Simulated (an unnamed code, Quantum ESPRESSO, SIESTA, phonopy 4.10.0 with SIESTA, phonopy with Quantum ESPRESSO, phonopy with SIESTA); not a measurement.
# Rb3HO (Pm-3m): what a setting does to phonons from forces, part 3 of 3

Aim: how the phonons of Rb3HO (Pm-3m) from displaced cells move with one setting.

Quantum ESPRESSO 7.5; DFT PBEsol, plane waves, GBRV ultrasoft pseudopotentials (first level; the others are named where they enter).

So far, highest optical zone-centre mode (no LO-TO term) (cm⁻¹): step 5 (force constants by phonopy, Quantum ESPRESSO PBEsol (own cell)) 196; step 7 (from forces to phonons, k mesh 5×5×5) 300; step 10 (force constants by phonopy, k mesh 1×1×1) 345; step 13 (from forces to phonons, k mesh 2×2×2) 299; step 16 (force constants by phonopy, k mesh 3×3×3) 300.

The structure was built from a prototype and need not be the compound's stable phase.

**18. Displaced cells, k mesh 4×4×4**

Level of this step: DFT PBEsol, numerical atomic orbitals (SZP), PseudoDojo norm-conserving pseudopotentials converted to PSML (SIESTA).

forces.py reads:

```python
import os
import numpy as np
from ase.io import read, write
from ase.units import Rydberg
from ase.calculators.siesta import Siesta
from ase.calculators.siesta.parameters import Species
from glob import glob

def calculator(label):
    return Siesta(label='siesta', directory=label, command='mpirun -n 4 siesta < PREFIX.fdf > PREFIX.out', xc='PBEsol', basis_set='SZP',
                  energy_shift=0.02 * Rydberg, mesh_cutoff=800 * Rydberg, spin='non-polarized', pseudo_path=os.path.abspath('pseudo'), symlink_pseudos=True,
                  species=[Species(symbol=e, basis_set='SZP', pseudopotential=e + '.psml') for e in ['H', 'O', 'Rb']],
                  fdf_arguments={'kgrid.MonkhorstPack': ['4 0 0 0.0', '0 4 0 0.0', '0 0 4 0.0'], 'SCF.DM.Tolerance': 1e-6, 'MaxSCFIterations': 200, 'SCF.MustConverge': True,
                                 'ElectronicTemperature': '0.01 eV', 'SCF.Mixer.Weight': 0.2, 'SCF.Mixer.History': 8, 'Diag.ParallelOverK': True,
                                 'Grid.CellSampling': ['0.5 0.5 0.0', '0.5 0.0 0.5', '0.0 0.5 0.5']})

forces = []
for name in sorted(glob('POSCAR-*')):
    atoms = read(name, format='vasp')
    atoms.calc = calculator(name.replace('POSCAR', 'disp'))
    forces.append(atoms.get_forces())
    print(name, 'energy', round(atoms.get_potential_energy(), 6), 'eV  largest force', round(float(abs(forces[-1]).max()), 5), 'eV/A', flush=True)
np.save('forces.npy', np.array(forces))
```

POSCAR reads:

```
H  O  Rb
 1.0000000000000000
     5.4086217999999979    0.0000000000000000    0.0000000000000000
     0.0000000000000000    5.4086217999999979    0.0000000000000000
     0.0000000000000000    0.0000000000000000    5.4086217999999979
 H   O   Rb 
   1   1   3
Direct
  0.0000000000000000  0.0000000000000000  0.0000000000000000
  0.4999999999999999  0.4999999999999999  0.4999999999999999
  0.4999999999999999  0.4999999999999999  0.0000000000000000
  0.4999999999999999  0.0000000000000000  0.4999999999999999
  0.0000000000000000  0.4999999999999999  0.4999999999999999
```

displace.py reads:

```python
import phonopy
from phonopy.interface.calculator import read_crystal_structure, write_supercells_with_displacements

cell, info = read_crystal_structure('POSCAR', interface_mode='vasp')
ph = phonopy.Phonopy(cell, supercell_matrix=[1, 1, 1], primitive_matrix='P')
ph.generate_displacements(distance=0.02)
write_supercells_with_displacements('vasp', ph.supercell, ph.supercells_with_displacements)
ph.save('phonopy_disp.yaml')
print(len(ph.supercells_with_displacements), 'displaced supercells of', len(ph.supercell), 'atoms')
```

Started as:

```sh
> python displace.py
> python forces.py
```

Log:

```text
POSCAR-001 energy -2663.698291 eV  largest force 0.00652 eV/A
POSCAR-002 energy -2663.697442 eV  largest force 0.10241 eV/A
POSCAR-003 energy -2663.697798 eV  largest force 0.09218 eV/A
```

The largest force components lie between 0.0065 and 0.10 eV/Å.

**19. Force constants by phonopy, k mesh 4×4×4**

phonons.py reads:

```python
import numpy as np
import phonopy

ph = phonopy.load('phonopy_disp.yaml', produce_fc=False, is_nac=False)
f = np.load('forces.npy')
ph.forces = f - f.mean(axis=1, keepdims=True)
ph.produce_force_constants()
ph.symmetrize_force_constants()
ph.run_qpoints([[0, 0, 0]])
print('THz', np.round(ph.qpoints.frequencies[0], 3))
ph.set_irreps([0, 0, 0], degeneracy_tolerance=0.05)
ph.show_irreps()
```

Started as:

```sh
> python phonons.py
```

Log:

```text
THz [-7.098 -7.098 -7.098 -3.197 -3.197 -3.197 -0.    -0.     0.     2.042
  2.042  2.042  8.988  8.988  8.988]

-------------------------------
  Irreducible representations
-------------------------------
q-point: [0. 0. 0.]
Point group: m-3m
Point group at q-point: m-3m

Original rotation matrices:

     1         2         3         4         5         6
 --------  --------  --------  --------  --------  --------
  1  0  0  -1  0  0   0 -1  0   0  1  0  -1  0  0   1  0  0
  0  1  0   0 -1  0   1  0  0  -1  0  0   0 -1  0   0  1  0
  0  0  1   0  0 -1   0  0  1   0  0 -1   0  0  1   0  0 -1

     7         8         9        10        11        12
 --------  --------  --------  --------  --------  --------
[...]
13        14        15        16        17        18
 --------  --------  --------  --------  --------  --------
[...]
37        38        39        40        41        42
[...]
43        44        45        46        47        48
[...]
Transformation matrix:

 1.000  0.000  0.000
 0.000  1.000  0.000
[...]
C2        sgd       C3        S6        C4        S4
[...]
C3        S6        C2        sgd       C3        S6
[...]
C4        S4        C3        S6        C4        S4
[...]
C3        S6        C2        sgd       C3        S6
 --------  --------  --------  --------  --------  --------
[...]
C2        sgd       C3        S6        C4        S4
 --------  --------  --------  --------  --------  --------
[...]
0  0 -1   0  0  1   0  0 -1   0  0  1   0  0 -1   0  0  1
  0 -1  0   0  1  0  -1  0  0   1  0  0   0  1  0   0 -1  0

Character table:

  1 (  -7.098): T1u
    ( 3,   0.0) ( 3, 180.0) ( 1,   0.0) ( 1, 180.0) ( 1, 180.0) ( 1,   0.0)
    ( 1,   0.0) ( 1, 180.0) ( 1, 180.0) ( 1,   0.0) ( 1, 180.0) ( 1,   0.0)
    ( 1, 180.0) ( 1,   0.0) ( 1, 180.0) ( 1,   0.0) ( 0,   0.0) ( 0,   0.0)
[...]
4 (  -3.197): T2u
[...]
7 (  -0.000): T1u
[...]
10 (   2.042): T1u
[...]
13 (   8.988): T1u
[...]
( 0,   0.0) ( 0,   0.0) ( 1, 180.0) ( 1,   0.0) ( 0,   0.0) ( 0,   0.0)
    ( 1, 180.0) ( 1,   0.0) ( 0,   0.0) ( 0,   0.0) ( 1,   0.0) ( 1, 180.0)
```

The highest optical mode goes from 196 cm⁻¹ in the first run to 300 cm⁻¹ in the same cell.

**20. The two compared: Quantum ESPRESSO PBEsol GBRV ultrasoft 45 (own cell) and SIESTA PBEsol SZP, k 4x4x4**

Worked out from the results:

```
root-mean-square difference : 85.06 cm⁻¹
largest difference          : 103.7 cm⁻¹
```

Optical modes, paired by symmetry label. Frequencies side by side, by row:

```csv
q (reciprocal lattice),mode,Quantum ESPRESSO PBEsol GBRV ultrasoft 45 (own cell) (cm⁻¹),"SIESTA PBEsol SZP, k 4x4x4 (cm⁻¹)"
0 0 0,1,-155.3,-236.8
0 0 0,2,-155.3,-236.8
0 0 0,3,-155.3,-236.8
0 0 0,4,-19.36,-106.6
0 0 0,5,-19.36,-106.6
0 0 0,6,-19.36,-106.6
0 0 0,10,130.8,68.12
0 0 0,11,130.8,68.12
0 0 0,12,130.8,68.12
0 0 0,13,196.1,299.8
0 0 0,14,196.1,299.8
0 0 0,15,196.1,299.8
```

The largest difference on the solved modes is 103.7 cm⁻¹, 53 % of the first level's highest frequency, on a mode that goes from 196 to 300 cm⁻¹.

**21. The ladder**

Results are set side by side.

Optical modes at the zone centre, no LO-TO term. Levels:

```csv
level,volume (Å³/atom),highest (cm⁻¹),median (cm⁻¹),lowest optical (cm⁻¹),imaginary modes
Quantum ESPRESSO PBEsol GBRV ultrasoft 45 (own cell),31.64,196.1,55.7,-155.3,6
"SIESTA PBEsol SZP, k 5x5x5",31.64,300.1,-15.3,-229.9,6
"SIESTA PBEsol SZP, k 1x1x1",31.64,345.2,-288.5,-473.9,9
"SIESTA PBEsol SZP, k 2x2x2",31.64,298.6,-130.2,-393.2,9
"SIESTA PBEsol SZP, k 3x3x3",31.64,300.3,-26.5,-238.6,6
"SIESTA PBEsol SZP, k 4x4x4",31.64,299.8,-19.3,-236.8,6
```

The highest mode spans 196.1 to 345.2 cm⁻¹ over the rows.

**22. Results**

```yaml
space_group_after_relaxation: Pm-3m
highest_and_lowest_optical_mode_quantum_espresso_pbesol_gbrv_ultrasoft_45_own_cell: 196 and -155 cm⁻¹
highest_and_lowest_optical_mode_siesta_pbesol_szp_k_5x5x5: 300 and -230 cm⁻¹
highest_and_lowest_optical_mode_siesta_pbesol_szp_k_1x1x1: 345 and -474 cm⁻¹
highest_and_lowest_optical_mode_siesta_pbesol_szp_k_2x2x2: 299 and -393 cm⁻¹
highest_and_lowest_optical_mode_siesta_pbesol_szp_k_3x3x3: 300 and -239 cm⁻¹
highest_and_lowest_optical_mode_siesta_pbesol_szp_k_4x4x4: 300 and -237 cm⁻¹
highest_optical_zone_centre_mode_no_lo_to_term_first_level: 196.1 cm⁻¹
```

No other member holds the modes within 2 cm⁻¹ of k 5x5x5; the nearest moves one by 6.8 cm⁻¹, so the series doesn't show convergence. Against the plane-wave reference k 5x5x5 misses by 42 % of its highest frequency (root mean square), an offset that the series doesn't resolve (program, basis, potentials). With Quantum ESPRESSO PBEsol the optical modes of Rb3HO at the zone centre run from 155i to 196 cm⁻¹, so the structure is a saddle point at this level. Without the LO-TO term the highest polar mode is the transverse one. Every level has imaginary modes at the zone centre, so this structure is a saddle point. All members share one cell. These are harmonic frequencies at zero temperature: anharmonic shifts and linewidths and thermal expansion are left out. The unnamed code's run uses PAW files made for PBE under another functional. The structure is a hypothetical one, built on a prototype.

[Host names and launcher messages were left out of these logs when they were recorded.]

[Logs are printed without paths, hosts, clocks, repeated set-up lines and the standing remarks that a program may print on its own settings, such as how far it seeks lower states.]

[Hosts, paths, dates, database ids (printed as entryN), source tags and the programs' standing remarks are cut or masked in the printed files.]
